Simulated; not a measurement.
# P chain started as a strip of triangles: period, moment and channels by functional, part 2 of 2

How many channels does the P chain started as a strip of triangles carry, and how sure is the answer?

DFT PBE, plane waves, PAW; relaxation of a chain's period (the session's first sound run).

So far, conductance of the lead as this run defines it (G₀): 5.00 in steps 3, 5 and 7.

## Step 9: The wire at its relaxed period, level r2SCAN, cutoff 500 eV

This step: DFT r2SCAN, plane waves, PAW; channels and complex bands of a perfect chain.

The channels are counted again under r2SCAN, at the period that it gave. Its window is narrower, to save time.

Contents of input.yaml:

```yaml
crystal:
  lattice:
    - [9.0, 0.0, 0.0]
    - [0.0, 7.5, 0.0]
    - [0.0, 0.0, 2.2779595209]
  atoms:
    - { symbol: P, position: [0.385305615, 0.5, 0.0] }
    - { symbol: P, position: [0.614694385, 0.5, 0.5] }
kpoints:
  mp_grid: { grid: [1, 1, 36] }
  band_path: { path: ["Γ", Z], npoints: 60 }
scf:
  occupations: { method: fermi_dirac, width: 0.05 }
hamiltonian:
  xc: r2scan
output:
  transmission:
    e_range: [-0.7, 0.7]
    de: 0.035
    kmesh: [1, 1]
    reduced_basis: true
    leads: [[0, 0]]
  dos: { projected: true, e_range: [-6, 4] }
```

Run with:

```console
dft run input.yaml --threads 4 --pin off --max-ram 8192MiB --backend cpu --events-out ev --progress --plain --runs-dir out
```

It took 17 s on 4 threads of Arm Neoverse V2, shared host; peak memory 0.87 GiB; 58 s of CPU time.

The open channels of the lead, one spin by energy, zero at the Fermi level:

```tsv
energy (eV)	open channels of the lead, one spin
-0.700	3
-0.665	3
-0.595	5
-0.560	5
-0.490	5
-0.455	5
-0.420	5
-0.350	5
-0.315	5
-0.280	5
-0.210	5
-0.175	5
-0.105	5
-0.070	5
-0.035	5
0.000	5
0.035	5
0.070	5
0.105	5
0.175	5
0.210	5
0.280	5
0.315	5
0.350	5
0.420	5
0.455	5
0.490	5
0.560	5
0.595	5
0.665	5
0.700	5
```

At the computed energy nearest the Fermi level there are 5 channels a spin, and the thermal average gives 5.00 G₀.

## Step 10: Comparing the runs

Times are for 4 threads of Arm Neoverse V2, shared host. The series side by side:

```tsv
no.	level	conductance of the lead as this run defines it (G₀)	time	memory (GiB)
1	PBE	5.000	16 s	0.55
2	RPBE	5.000	17 s	0.56
3	LDA	5.000	16 s	0.54
4	r2SCAN	5.000	17 s	0.87
```

## Step 11: Relaxing the period, cutoff 598.65 eV

This step: DFT PBE, plane waves, norm-conserving; relaxation of a chain's period.

The same functional on other atomic datasets tests how far the result hangs on the treatment of the cores. Against the first PBE run of this kind, the cutoff is 598.65 eV against 420.

Contents of input.yaml:

```yaml
crystal:
  lattice:
    - [9.0, 0.0, 0.0]
    - [0.0, 7.5, 0.0]
    - [0.0, 0.0, 2.09399]
  atoms:
    - { symbol: P, position: [0.400608889, 0.5, 0.0], spin: 0.3 }
    - { symbol: P, position: [0.599391111, 0.5, 0.5], spin: 0.3 }
magnetization:
  spin_polarized: true
kpoints:
  mp_grid: { grid: [1, 1, 39] }
scf:
  occupations: { method: fermi_dirac, width: 0.05 }
hamiltonian:
  xc: pbe
  pseudopotentials: { kind: nc }
relax:
  cell: { fix: [a, b, alpha, beta, gamma] }
  max_steps: 60
```

Run time: 15 s. Hardware: 4 threads; peak memory 0.47 GiB.

The cell's length comes to 2.333 Å, +1.8 % against the first run, with no moment.

## Step 12: The relaxed wire

This step: DFT PBE, plane waves, PAW; relaxation of a chain's period.

No moment formed, so a run without spin should agree; this checks it and saves time.

input.yaml, the sections that differ from step 11:

```yaml
crystal:
  lattice:
    - [9.0, 0.0, 0.0]
    - [0.0, 7.5, 0.0]
    - [0.0, 0.0, 2.09399]
  atoms:
    - { symbol: P, position: [0.400608889, 0.5, 0.0] }
    - { symbol: P, position: [0.599391111, 0.5, 0.5] }
hamiltonian:
  xc: pbe
# kpoints, scf, relax: as in step 11
# magnetization: removed
```

The job ended after 4.2 s (4 threads; peak memory 0.37 GiB; 15 s of CPU time).

The cell's length comes to 2.292 Å, -0.0 % against the first run, with spin left out.

## Step 13: Side by side

Times are for 4 threads of Arm Neoverse V2, shared host. The runs compared:

```tsv
no.	level	cell length along the wire (Å)	time	memory (GiB)
1	PBE	2.292	11 s	0.4
2	RPBE	2.304	11 s	0.39
3	LDA	2.305	9.4 s	0.38
4	r2SCAN	2.278	35 s	0.76
5	PBE, NC files	2.333	15 s	0.47
6	PBE, no spin	2.292	4.2 s	0.37
```

## Step 14: With spin-orbit coupling

This step: DFT PBE, plane waves, fully relativistic PAW; channels of a perfect chain with spin-orbit coupling.

Spin-orbit coupling mixes the spins and splits bands that cross or touch without it, so it can open or close channels. Fully relativistic datasets take the place of the scalar ones. The window is narrow, since spinor matrices are twice as large.

Contents of input.yaml:

```yaml
crystal:
  lattice:
    - [9.0, 0.0, 0.0]
    - [0.0, 7.5, 0.0]
    - [0.0, 0.0, 2.2917401848]
  atoms:
    - { symbol: P, position: [0.384413004, 0.5, 0.0] }
    - { symbol: P, position: [0.615586996, 0.5, 0.5] }
kpoints:
  mp_grid: { grid: [1, 1, 35] }
  band_path: { path: ["Γ", Z], npoints: 60 }
scf:
  occupations: { method: fermi_dirac, width: 0.05 }
hamiltonian:
  xc: pbe
  pseudopotentials: { kind: paw_fr }
output:
  transmission:
    e_range: [-0.42, 0.42]
    de: 0.035
    kmesh: [1, 1]
    reduced_basis: false
    leads: [[0, 0]]
magnetization:
  noncollinear: true
  spin_orbit: true
```

It took 9.2 min on 4 threads; peak memory 4.3 GiB; 32 min of CPU time.

Numbers from this step:

```
energy at zero smearing                                    : -1509.5189 eV
conductance of the lead as this run defines it             : 4.620 G₀
channels at the energy nearest the Fermi level, both spins : 10
```

Open channels of the lead, both spins against energy, zero at the Fermi level:

energy (eV), open channels of the lead, both spins and a bar from the least value:
```
   -0.420       10.0 ##############################
   -0.385       10.0 ##############################
   -0.350       10.0 ##############################
   -0.315       10.0 ##############################
   -0.280       10.0 ##############################
   -0.245       10.0 ##############################
   -0.210       10.0 ##############################
   -0.175       10.0 ##############################
   -0.140       10.0 ##############################
   -0.105       10.0 ##############################
   -0.070       10.0 ##############################
   -0.035        6.0 
    0.000       10.0 ##############################
    0.035       10.0 ##############################
    0.070       10.0 ##############################
    0.105       10.0 ##############################
    0.140       10.0 ##############################
    0.175       10.0 ##############################
    0.210       10.0 ##############################
    0.245       10.0 ##############################
    0.280       10.0 ##############################
    0.315       10.0 ##############################
    0.350       10.0 ##############################
    0.385       10.0 ##############################
    0.420       10.0 ##############################
```

The slowest values at each energy, most degenerate partners merged, listed up to 1.5 1/Å. Table of Im kz of the slowest decaying states by energy, zero at the Fermi level:

```tsv
energy (eV)	decay 1 (Å⁻¹)	decay 2 (Å⁻¹)	decay 3 (Å⁻¹)	decay 4 (Å⁻¹)
-0.420	0.824	0.992	1.12	1.22
-0.385	0.818	0.987	1.12	1.22
-0.350	0.811	0.982	1.11	1.21
-0.315	0.805	0.978	1.11	1.21
-0.280	0.799	0.973	1.11	1.20
-0.245	0.792	0.968	1.10	1.20
-0.210	0.786	0.963	1.10	1.20
-0.175	0.779	0.958	1.09	1.19
-0.140	0.772	0.954	1.09	1.19
-0.105	0.766	0.949	1.09	1.18
-0.070	0.759	0.944	1.08	1.18
-0.035	0.00241	0.752	0.939	1.08
0.000	0.745	0.934	1.07	1.17
0.035	0.738	0.929	1.07	1.17
0.070	0.731	0.924	1.06	1.17
0.105	0.724	0.919	1.06	1.16
0.140	0.717	0.914	1.06	1.16
0.175	0.710	0.909	1.05	1.15
0.210	0.702	0.904	1.05	1.15
0.245	0.695	0.898	1.04	1.14
0.280	0.687	0.893	1.04	1.14
0.315	0.680	0.888	1.03	1.14
0.350	0.672	0.883	1.03	1.13
0.385	0.664	0.878	1.02	1.13
0.420	0.656	0.872	1.02	1.12
```

The electronic bands at the labelled points (eV, zero at the Fermi level):

```tsv
point	band 9	band 10	band 11	band 12	band 13	band 14	band 15	band 16
Γ	-1.36	-1.36	1.81	1.81	3.25	3.25	4.33	4.33
halfway	-0.53	-0.53	0.12	0.12	2.96	2.96	3.25	3.25
Z	1.37	1.37	1.37	1.37	1.43	1.43	1.43	1.43
```

At the computed energy nearest the Fermi level there are 10 spinor channels, and the thermal average gives 4.62 G₀.

## Step 15: A varied input

This step: DFT scan0x, plane waves, PAW; channels and complex bands of a perfect chain; changed: hamiltonian.xc = "scan0x", scf.max_iter = 80.

The input of the run on the perfect lead (PBE) is made doubtful on purpose. The ELF is not written this time.

input.yaml, the sections that differ from step 14:

```yaml
scf:
  occupations: { method: fermi_dirac, width: 0.05 }
  max_iter: 80
hamiltonian:
  xc: scan0x
output:
  transmission:
    e_range: [-2, 2]
    de: 0.035
    kmesh: [1, 1]
    reduced_basis: true
    leads: [[0, 0]]
  dos: { projected: true, e_range: [-6, 4] }
  write_potential: true
  write_density: true
  volumetric_format: npy
# crystal, kpoints: as in step 14
# magnetization: removed
```

The job ended after 0.01 s (4 threads; peak memory 0.06 GiB).

The input was rejected at the start.

The program's message: “Error: YAML parse error: error: line 16 column 7: hamiltonian.xc: unknown variant `scan0x`, expected one of `lda`, `lda-pw`, `pw92`, `pbe`, `pbesol`, `rpbe`, `revpbe`, `blyp`, `pbe0`, `revpbe0`, `b3ly …”

The change that led to it: hamiltonian.xc = "scan0x".

## Step 16: A varied input: scf.convergence.dr2_threshold = 1e-08

This step: DFT PBE, plane waves, PAW; channels and complex bands of a perfect chain; changed: scf.convergence.dr2_threshold = 1e-08.

The atoms of the run on the perfect lead (PBE) are kept and the input is varied, to see whether the result depends on it. The ELF is not written this time.

Changes to input.yaml since step 15:

```diff
@@ -13,5 +13,5 @@
   occupations: { method: fermi_dirac, width: 0.05 }
-  max_iter: 80
+  convergence: { dr2_threshold: 1.0e-08 }
 hamiltonian:
-  xc: scan0x
+  xc: pbe
 output:
```

Elapsed: 16 s, on 4 threads; peak memory 0.55 GiB.

Numbers from this step:

- energy at zero smearing: -1509.5113 eV
- conductance of the lead as this run defines it: 5.000 G₀

It took 16 s against 16 s for the run it varies, and the conductance is 5.00 G₀ against 5.00 G₀.

The channels at the energy nearest the Fermi level, one spin and conductance of the lead as this run defines it stay within 0.2 % plus 0.001 of the run it varies.

## Step 17: Summary of results

```
cell length, PBE                      : 2.292 Å
cell length, RPBE                     : 2.304 Å
cell length, LDA                      : 2.305 Å
cell length, r2SCAN                   : 2.278 Å
cell length, PBE, NC files            : 2.333 Å
cell length, PBE, no spin             : 2.292 Å
conductance, PBE                      : 5.00 G₀
conductance, RPBE                     : 5.00 G₀
conductance, LDA                      : 5.00 G₀
conductance, r2SCAN                   : 5.00 G₀
conductance, with spin-orbit coupling : 4.62 G₀
```

In words: Under PBE the cell's length is 2.29 Å, no moment survives, and it is a metal with 5 channels a spin next to the Fermi level, 5.00 G₀ at 300 K. The cell's length spans 1.2 % over the functionals, shortest under r2SCAN and longest under LDA. A perfect wire passes every open channel, so the conductance counts half a G₀ for each forward-moving state at the Fermi level, spin by spin. At the relaxed period it forms two rows 2.08 Å apart, with 2.38 Å between atoms of unlike rows and 2.29 Å along a row: a strip of triangles. Spin-orbit coupling moves the conductance from 5.00 G₀ to 4.62 G₀. Transport is coherent and elastic here: the atoms are frozen, so scattering by vibrations plays no part.

[Logs are printed without paths, hosts, clocks, repeated set-up lines and the standing remarks that a program may print on its own settings, such as how far it seeks lower states.]

[Hosts, paths, dates, database ids (printed as entryN), source tags and the programs' standing remarks are cut or masked in the printed files.]
